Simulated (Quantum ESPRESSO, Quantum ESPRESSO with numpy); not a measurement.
# ZnH2 (invented, CdI2 type): hole mobility, acoustic against temperature, fitted and tested on a withheld row

System: ZnH2 (invented, CdI2 type), 1 Zn and 2 H in the cell, space group P-3m1. Cell as run: a = 2.739, b = 2.739, c = 4.262 Å, angles 90.0, 90.0, 120.0°, 3 atoms. From the study “ZnH2 (invented, CdI2 type): polar coupling, polarons and model mobilities”.

Method: DFT PBEsol, scalar-relativistic, plane waves, GBRV ultrasoft pseudopotentials (Quantum ESPRESSO 7.5). Settings shared by all rows: cutoff 45 Ry, fixed occupations. The continuum model cannot tell whether a carrier traps itself on a few atoms, as holes do in many halides and oxides. Two models stand side by side: the polaron model dresses the carrier and counts polar modes alone, while the relaxation-time model keeps the bare mass and adds acoustic and impurity scattering, so their mobilities need not agree. Hellwarth's formula also reads low where kT is well under the phonon energy, by about 3kT/2ħω. These are closed-form models on parabolic, isotropic bands, good for trends.

Models at n = N_ionised = 1e16 cm^-3; no intervalley or optical deformation scattering.

Results; the value marked ? is withheld:

```csv
temperature (K),"hole mobility, acoustic (cm²/Vs)"
100,12900
150,7030
200,4570
300,2490
400,?
500,1160
700,697
```

Q: Choose a law, fit it, and give the withheld hole mobility, acoustic (temperature = 400 K).

**Law.** Phonon-limited mobilities often follow a power of the temperature over a limited range, a straight line of ln μ against ln T. Only rows from 200 K up are used. In symbols, ln μ = c0 + c1 ln T, with hole mobility, acoustic in cm²/Vs.

**Fit.** Least squares on 4 rows: the means are 5.94195 for ln T and 7.46258 for ln μ; the sums about the means are Sxx = 0.916402 and Sxy = -1.37471. So c1 = Sxy/Sxx = -1.5001 and c0 = 7.46258 − c1 × 5.94195 = 16.376.

```csv
temperature (K),ln T,ln μ,computed,fit,computed − fit
200,5.2983,8.4273,4570,4573.4,-3.4
300,5.7038,7.8200,2490,2489.2,0.8
500,6.2146,7.0562,1160,1156.9,3.1
700,6.5511,6.5468,697,698.3,-1.3
```

The exponent is c1 = -1.5, so μ goes as T^-1.5 over this range. This recovers the T^(−3/2) law that the deformation-potential formula has built in.

**Prediction.** At temperature = 400 K, ln T = 5.9915, the fit gives ln μ = 7.3882, so the law predicts 1616.7 cm²/Vs. The computed value is 1610 cm²/Vs, 6.7 below the prediction (0.4 % of it). The row lies between fitted rows, so this is an interpolation.

Wall times in the study that this comes from, which may hold more runs than are used here (PBEsol, ZnH2, 3 atoms, cutoff 45 Ry), on shared hosts:

| program | run | k-mesh | dense mesh | hardware | runs | wall time |
| --- | --- | --- | --- | --- | --- | --- |
| Quantum ESPRESSO's pw.x | SCF | 6×6×4 | – | 4 MPI ranks of Intel Xeon Platinum 8375C at 2.90GHz (Ice Lake) | 1 | 3.2 s |
| Quantum ESPRESSO's pw.x | cell relaxation | 9×9×6 | – | 4 MPI ranks of Intel Xeon Platinum 8375C at 2.90GHz (Ice Lake) | 1 | 89 s |
| Quantum ESPRESSO's pw.x | SCF | 9×9×6 | – | 4 MPI ranks of Intel Xeon Platinum 8375C at 2.90GHz (Ice Lake) | 1 | 5.7 s |
| Quantum ESPRESSO's pw.x | states at fixed density | 18×18×10 | 18×18×10 | 4 MPI ranks of Intel Xeon Platinum 8375C at 2.90GHz (Ice Lake) | 1 | 11 s |
| Quantum ESPRESSO's pw.x | bands at fixed density | – | – | 4 MPI ranks of Intel Xeon Platinum 8375C at 2.90GHz (Ice Lake) | 10 | 1.8 to 5.5 s each |
| Quantum ESPRESSO's pw.x | relaxation of atoms | 9×9×4 | – | 4 MPI ranks of Intel Xeon Platinum 8375C at 2.90GHz (Ice Lake) | 6 | 11 to 20 s each |
| Quantum ESPRESSO's ph.x | phonons by linear response | 9×9×6 | – | 4 MPI ranks of Intel Xeon Platinum 8375C at 2.90GHz (Ice Lake) | 1 | 77 s |
| Quantum ESPRESSO's dynmat.x | zone-centre modes, IR and Raman | 9×9×6 | – | 1 thread of Intel Xeon Platinum 8375C at 2.90GHz (Ice Lake) | 3 | 0.66 s each |

Each time is that of one step. Some steps read the files of earlier runs, which need not all be listed here.

[Launcher and loader lines and one remark on files are left out of these logs.]

[Logs are printed without paths, hosts, clocks, repeated set-up lines and the standing remarks that a program may print on its own settings, such as how far it seeks lower states.]

[Hosts, paths, dates, database ids (printed as entryN), source tags and the programs' standing remarks are cut or masked in the printed files.]
